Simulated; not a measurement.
# Electron–phonon scattering in TiB2 in the AlB2 type

Aim: how strongly do electrons couple to phonons in TiB2 in the AlB2 type, and what resistivity does that give?

Program: an electronic-structure code. Level of theory: DFT PBEsol, scalar-relativistic, plane waves, PAW; PAW set soft_1. Results are calculated unless marked as measured.

Most raw output is cut from this account.

## Step 1: The structure

The structure is hexagonal, space group P6/mmm (No. 191). The conventional cell has a = 3.265 Å, b = 3.265 Å, c = 3.428 Å, α = 90.00°, β = 90.00°, γ = 120.00°. Nearest to Ti lie 12 B at 2.55 Å. B has 3 B at 1.89 Å and 6 Ti at 2.55 Å nearest. Farther neighbours are not listed.

## Step 2: Rough relaxation

The start is far from rest, so a relaxation with loose thresholds does the first part.

Contents of input.yaml:

```yaml
crystal:
  lattice:
    - [3.26511, 0.0, 0.0]
    - [-1.63256, 2.82767, 0.0]
    - [0.0, 0.0, 3.42837]
  atoms:
    - { symbol: Ti, position: [0.0, 0.0, 0.0] }
    - { symbol: B, position: [0.33333333, 0.66666667, 0.5] }
    - { symbol: B, position: [0.66666667, 0.33333333, 0.5] }
kpoints:
  mp_grid: { grid: [9, 9, 6] }
hamiltonian:
  xc: pbesol
  pseudopotentials: { kind: paw, paw: { folder: soft_1 }, xc_functional: pbe }
scf:
  occupations: { method: gaussian, width: 0.1 }
output:
  forces: true
  stress: true
  eigenvalues: true
relax:
  adjacent_minimum: "off"
  f_tol: 0.05
  max_steps: 80
  cell: { stress_tol: 0.5 }
```

Launch:

```bash
> dft run input.yaml --threads 4 --pin off --max-ram 12288MiB --backend cpu --events-out ev --progress --plain --runs-dir out
```

Run time: 2.9 s. Hardware: 4 threads of Intel Xeon at 2.60GHz (Ice Lake), shared host; peak memory 0.38 GiB.

Relaxation path:

```tsv
step	energy less that of the first step (eV)	largest force component (eV/Å)	pressure (GPa)	volume (Å³)
1	0.0000	0.0000	-39.78	31.65
2	-0.8508	0.0000	-18.78	27.24
3	-0.9610	0.0000	10.05	24.25
4	-0.9864	0.0000	-0.38	25.16
5	-0.9868	0.0000	-0.06	25.11
6	-0.9869	0.0000	0.00	25.11
7*	-0.9842	0.0000	-0.05	25.11
```

Relaxation steps marked * repeat the geometry before them on a plane-wave basis chosen anew for their cell, so energy and pressure can jump there.

The run keeps the 24 symmetry operations that it works with, so distortions that break them were not tested.

```tsv
conventional cell, symmetrised	before	after	change
a (Å)	3.265	3.018	-7.6 %
b (Å)	3.265	3.018	-7.6 %
c (Å)	3.428	3.183	-7.2 %
volume (Å³/atom)	10.55	8.37	-20.7 %
```

The relaxed structure:

```xyz
3
Lattice="3.0184 0.0000 0.0000 -1.5092 2.6140 0.0000 0.0000 0.0000 3.1826" Properties=species:S:1:pos:R:3 pbc="T T T"
Ti    0.0000    0.0000    0.0000
B     0.0000    1.7427    1.5913
B     1.5092    0.8713    1.5913
```

Numbers from this step:

```yaml
pressure: -0.05304 GPa
volume_per_atom: 8.371 Å³/atom
metallic_on_mesh: yes
gap_on_the_k_mesh: 0 eV
```

The largest force is now zero by symmetry and the largest stress component 0.057 GPa.

## Step 3: Relaxing cell and atoms

The structure is brought to rest under this functional.

input.yaml, the sections that differ from step 2:

```yaml
crystal:
  lattice:
    - [3.0184160988, 2.6686e-06, 0.0]
    - [-1.5092103605, 2.6140236864, 0.0]
    - [0.0, 0.0, 3.1826411073]
  atoms:
    - { symbol: Ti, position: [0.0, 0.0, 0.0] }
    - { symbol: B, position: [0.3333333333, 0.6666666667, 0.5] }
    - { symbol: B, position: [0.6666666667, 0.3333333333, 0.5] }
kpoints:
  mp_grid: { grid: [12, 12, 10] }
relax:
  adjacent_minimum: "off"
  f_tol: 0.005
  max_steps: 80
  cell: { stress_tol: 0.05 }
# hamiltonian, scf, output: as in step 2
```

It took 2.1 s on 4 threads; peak memory 0.42 GiB; 7 s of CPU time.

Little changed from the start: no atom moved by 0.005 Å and no cell edge by 0.1 %.

This step gave:

- pressure: -0.02931 GPa

The largest force is now zero by symmetry and the largest stress component 0.037 GPa.

## Step 4: Tight relaxation

No force is left; the cell is relaxed once more with another smearing and tight thresholds.

input.yaml, the sections that differ from step 3:

```yaml
crystal:
  lattice:
    - [3.0173761578, 2.6677e-06, 0.0]
    - [-1.5086903892, 2.6131230716, 0.0]
    - [0.0, 0.0, 3.1851108934]
  atoms:
    - { symbol: Ti, position: [0.0, 0.0, 0.0] }
    - { symbol: B, position: [0.3333333333, 0.6666666667, 0.5] }
    - { symbol: B, position: [0.6666666667, 0.3333333333, 0.5] }
kpoints:
  mp_grid: { grid: [12, 12, 8] }
scf:
  occupations: { method: methfessel_paxton, width: 0.2 }
relax:
  adjacent_minimum: "off"
  f_tol: 0.001
  max_steps: 60
  cell: { stress_tol: 0.01 }
# hamiltonian, output: as in step 3
```

It took 2.2 s on 4 threads; peak memory 0.42 GiB.

Little changed from the start: no atom moved by 0.005 Å and no cell edge by 0.1 %.

Numbers from this step:

```yaml
pressure: -0.006623 GPa
```

The largest force is now zero by symmetry and the largest stress component 0.0068 GPa, small enough for phonons.

## Step 5: Phonons by linear response: q 2×2×2, k 6×6×6

Couplings are defined for a stable lattice alone, so phonons come first.

Contents of input.yaml:

```yaml
crystal:
  lattice:
    - [3.0167459521, 2.6671e-06, 0.0]
    - [-1.5083752859, 2.6125772977, 0.0]
    - [0.0, 0.0, 3.1863788401]
  atoms:
    - { symbol: Ti, position: [0.0, 0.0, 0.0] }
    - { symbol: B, position: [0.3333333333, 0.6666666667, 0.5] }
    - { symbol: B, position: [0.6666666667, 0.3333333333, 0.5] }
kpoints:
  mp_grid: { grid: [6, 6, 6] }
hamiltonian:
  xc: pbesol
  pseudopotentials: { kind: paw, paw: { folder: soft_1 }, xc_functional: pbe }
scf:
  occupations: { method: methfessel_paxton, width: 0.2 }
output:
  eigenvalues: true
phonons:
  method: dfpt
  qmesh: [2, 2, 2]
  temperatures: { t_max: 1000, t_step: 50 }
  qpath:
    path:
      - [[0.0, 0.0, 0.0], [0.5, 0.0, 0.0], [0.33333333, 0.33333333, 0.0], [0.0, 0.0, 0.0], [0.0, 0.0, 0.5], [0.5, 0.0, 0.5], [0.33333333, 0.33333333, 0.5], [0.0, 0.0, 0.5]]
      - [[0.5, 0.0, 0.5], [0.5, 0.0, 0.0]]
      - [[0.33333333, 0.33333333, 0.5], [0.33333333, 0.33333333, 0.0]]
    npoints: 10
```

Elapsed: 10 s, on 4 threads; peak memory 0.51 GiB.

Numbers from this step:

```yaml
zero_point_energy: 0.3079 eV/cell
share_of_imaginary_modes_in_the_plain_interpolation_between_solved_wavevectors: 0
highest_frequency_solved_or_plainly_interpolated: 918.7 cm⁻¹
debye_temperature_second_moment: 1102 K
```

Solved on the 2×2×2 mesh alone; all other wavevectors are interpolated. The phonon branches at the labelled points (cm⁻¹):

```tsv
point	branch 1	branch 2	branch 3	branch 4	branch 5	branch 6	branch 7	branch 8	branch 9
Γ	0	0	0	485	500	510	510	872	872
halfway	224	225	293	502	511	511	605	877	883
M	306	327	352	509	522	525	800	825	880
halfway	315	338	346	512	523	575	785	812	890
K	334	334	351	519	519	635	782	782	898
halfway	251	253	312	507	512	530	624	879	882
Γ	0	0	0	485	500	510	510	872	872
halfway	191	191	244	482	482	514	564	896	896
A	303	303	352	430	430	524	633	919	919
halfway	307	328	334	482	539	592	618	902	907
L	311	330	350	533	562	595	786	821	891
halfway	320	331	346	567	575	590	773	806	898
H	331	336	336	578	578	625	774	774	904
halfway	310	332	332	508	544	614	618	892	906
A	303	303	352	430	430	524	633	919	919
jump to L	311	330	350	533	562	595	786	821	891
halfway	329	330	330	528	538	560	793	823	886
M	306	327	352	509	522	525	800	825	880
jump to H	331	336	336	578	578	625	774	774	904
halfway	334	334	341	550	550	630	778	778	901
K	334	334	351	519	519	635	782	782	898
```

Lowest modes at the softest wavevector of the mesh. Modes at q = (0.000, 0.000, 0.500), with each element's share of the kinetic energy:

```tsv
mode	frequency (cm⁻¹)	Ti %	B %
1	303.2	100	0
2	303.2	100	0
3	351.8	100	0
4	430.5	0	100
5	430.5	0	100
6	523.9	0	100
```

Displacements in mode 1 (303.2 cm⁻¹), the largest set to 1, in the home cell:
```
Ti1 1.00 0.00 0.00
B2  0.00 0.00 0.00
B3  0.00 0.00 0.00
```

Displacements in mode 6 (523.9 cm⁻¹), the largest set to 1, in the home cell:
```
Ti1 0.00 0.00 0.00
B2  0.00 0.00 1.00
B3  0.00 0.00 1.00
```

Among the solved wavevectors the lowest mode, translations apart, is 303 cm⁻¹, so these are real on this k mesh.

## Step 6: Resistivity: q 2×2×2, k 6×6×6, scattering 12×12×8

The cheapest meshes give a first estimate and the cost of a run.

input.yaml, as its differences from that of step 5:

```diff
@@ -28 +28,6 @@
     npoints: 10
+  electrical_resistivity:
+    mesh: [12, 12, 8]
+    temperatures: [20.0, 50.0, 77.0, 100.0, 150.0, 200.0, 300.0, 400.0, 600.0, 800.0]
+  superconductivity: { mesh: [12, 12, 8], eliashberg_equations: false }
+  electron_occupations: "off"
```

Elapsed: 27 s, on 4 threads; peak memory 0.61 GiB; 96 s of CPU time.

Numbers from this step:

| Quantity | Value |
| --- | --- |
| resistivity at 300 K | 6.634 μΩ cm, mean of the axes |
| coupling constant λ | 0.09508 |
| density of states at the Fermi level | 0.1848 states/eV a spin and cell |
| log mean phonon energy ħω_log | 52.09 meV |
| transport coupling constant λ_tr | 0.1019, 0.1019, 0.1059 (xx, yy, zz) |
| Drude plasma energy | 3.773, 3.773, 2.911 eV (xx, yy, zz) |
| resistivity times mean free path | 21.73, 21.73, 34.83 × 10⁻¹⁶ Ω m² (xx, yy, zz) |
| second-moment phonon energy ħω₂ | 63.90 meV |

Phonon-limited, linearised Boltzmann equation on a 12x12x8 mesh. Table of resistivity by temperature; values in μΩ cm:

```tsv
temperature (K)	along x	along z
20	3.2e-5	5.0e-5
50	0.00674	0.0128
77	0.0770	0.146
100	0.262	0.475
150	1.10	1.94
200	2.34	4.13
300	5.29	9.32
400	8.37	14.6
600	14.2	24.4
800	19.7	33.3
```

By its own test the run is not converged in the mesh. λ = 0.0951 and 6.63 μΩ cm at 300 K. The run's own test puts 35 % between its two finest meshes on the component of the resistivity at 300 K that moves most, so it is not converged.

## Step 7: Coupling and resistivity: q 3×3×2, k 9×9×8, scattering 12×12×12

The next rung changes the q mesh, which sets the reach of the force constants and couplings; the k mesh of the density and its response; the scattering mesh, which samples the Fermi surface.

input.yaml, as its differences from that of step 6:

```diff
@@ -10,3 +10,3 @@
 kpoints:
-  mp_grid: { grid: [6, 6, 6] }
+  mp_grid: { grid: [9, 9, 8] }
 hamiltonian:
@@ -20,3 +20,3 @@
   method: dfpt
-  qmesh: [2, 2, 2]
+  qmesh: [3, 3, 2]
   temperatures: { t_max: 1000, t_step: 50 }
@@ -29,5 +29,4 @@
   electrical_resistivity:
-    mesh: [12, 12, 8]
+    mesh: [12, 12, 12]
     temperatures: [20.0, 50.0, 77.0, 100.0, 150.0, 200.0, 300.0, 400.0, 600.0, 800.0]
-  superconductivity: { mesh: [12, 12, 8], eliashberg_equations: false }
-  electron_occupations: "off"
+  superconductivity: { mesh: [12, 12, 12] }
```

The job ended after 69 s (4 threads; peak memory 0.74 GiB).

This step gave:

```
zero point energy                                 : 0.3111 eV/cell
highest frequency, solved or plainly interpolated : 921.7 cm⁻¹
Debye temperature (second moment)                 : 1113 K
resistivity at 300 K                              : 6.362 μΩ cm, mean of the axes
coupling constant λ                               : 0.09347
density of states at the Fermi level              : 0.1889 states/eV a spin and cell
log mean phonon energy ħω_log                     : 51.67 meV
transport coupling constant λ_tr                  : 0.1005, 0.1005, 0.1032 (xx, yy, zz)
Drude plasma energy                               : 3.576, 3.576, 3.068 eV (xx, yy, zz)
resistivity times mean free path                  : 22.86, 22.86, 31.12 × 10⁻¹⁶ Ω m² (xx, yy, zz)
second-moment phonon energy ħω₂                   : 64.42 meV
```

Phonon-limited, linearised Boltzmann equation on a 12x12x12 mesh. Resistivity against temperature; values in μΩ cm:

```tsv
temperature (K)	along x	along z
20	4.8e-5	1.0e-4
50	0.00754	0.0122
77	0.0826	0.124
100	0.277	0.399
150	1.16	1.61
200	2.48	3.43
300	5.65	7.79
400	8.98	12.3
600	15.4	20.8
800	21.4	28.6
```

By its own test the run is not converged in the mesh. λ = 0.0935 and 6.36 μΩ cm at 300 K, against 0.0951 and 6.63 in the run with q 2×2×2, k 6×6×6, scattering 12×12×8 (-1.7 % and -4.1 %). The run's own test puts 42 % between its two finest meshes on the component of the resistivity at 300 K that moves most, more than that change.

## Step 8: Resistivity: scattering mesh 24×24×16

The next rung changes the scattering mesh, which samples the Fermi surface.

input.yaml, as its differences from that of step 7:

```diff
@@ -29,4 +29,4 @@
   electrical_resistivity:
-    mesh: [12, 12, 12]
+    mesh: [24, 24, 16]
     temperatures: [20.0, 50.0, 77.0, 100.0, 150.0, 200.0, 300.0, 400.0, 600.0, 800.0]
-  superconductivity: { mesh: [12, 12, 12] }
+  superconductivity: { mesh: [24, 24, 16] }
```

The job ended after 2.1 min (4 threads; peak memory 1.5 GiB).

This step gave:

```
resistivity at 300 K                 : 6.675 μΩ cm, mean of the axes
coupling constant λ                  : 0.1009
density of states at the Fermi level : 0.192 states/eV a spin and cell
log mean phonon energy ħω_log        : 51.73 meV
transport coupling constant λ_tr     : 0.1067, 0.1067, 0.1106 (xx, yy, zz)
Drude plasma energy                  : 3.723, 3.723, 3.005 eV (xx, yy, zz)
resistivity times mean free path     : 22.23, 22.23, 32.61 × 10⁻¹⁶ Ω m² (xx, yy, zz)
second-moment phonon energy ħω₂      : 65.97 meV
```

The Eliashberg function α²F has structure finer than the step of the table below, so its rows give means over 5 meV, whole bins alone (the curve runs from 0.446 to 114 meV). Peaks (meV: height): α²F 41.5: 0.231, 66.5: 0.133, 111.2: 0.485; α²F tr 41.5: 0.292, 66.5: 0.143, 111.2: 0.365.

Table of Eliashberg function α²F by phonon energy; means over each step:

```tsv
phonon energy (meV)	α²F	α²F tr
5	1.7e-4	7.6e-5
10	0.00134	6.4e-4
15	0.00283	0.00152
20	0.00505	0.00261
25	0.00850	0.00469
30	0.0142	0.00982
35	0.0267	0.0289
40	0.106	0.139
45	0.0216	0.0336
50	0	0
55	7.1e-4	6.2e-4
60	0.00745	0.00595
65	0.0649	0.0658
70	0.0853	0.101
75	0.0301	0.0355
80	0.00658	0.00932
85	0.00708	0.00972
90	0.00787	0.0105
95	0.00591	0.00960
100	0.00662	0.0106
105	0.00833	0.0124
110	0.155	0.122
```

By its own test the run is not converged in the mesh. λ = 0.101 and 6.67 μΩ cm at 300 K, against 0.0935 and 6.36 in the run with q 3×3×2, k 9×9×8, scattering 12×12×12 (+7.9 % and +4.9 %). N(E_F) moves by +1.6 % and the coupling-weighted phonon energy by +2.4 %; λ goes as N/ω², which would give -3.1 % if the matrix elements stayed. The run's own test puts 6 % between its two finest meshes on the component of the resistivity at 300 K that moves most, more than that change.

(Part 1 of 2 ends here.)

[Logs are printed without paths, hosts, clocks, repeated set-up lines and the standing remarks that a program may print on its own settings, such as how far it seeks lower states.]

[Hosts, paths, dates, database ids (printed as entryN), source tags and the programs' standing remarks are cut or masked in the printed files.]
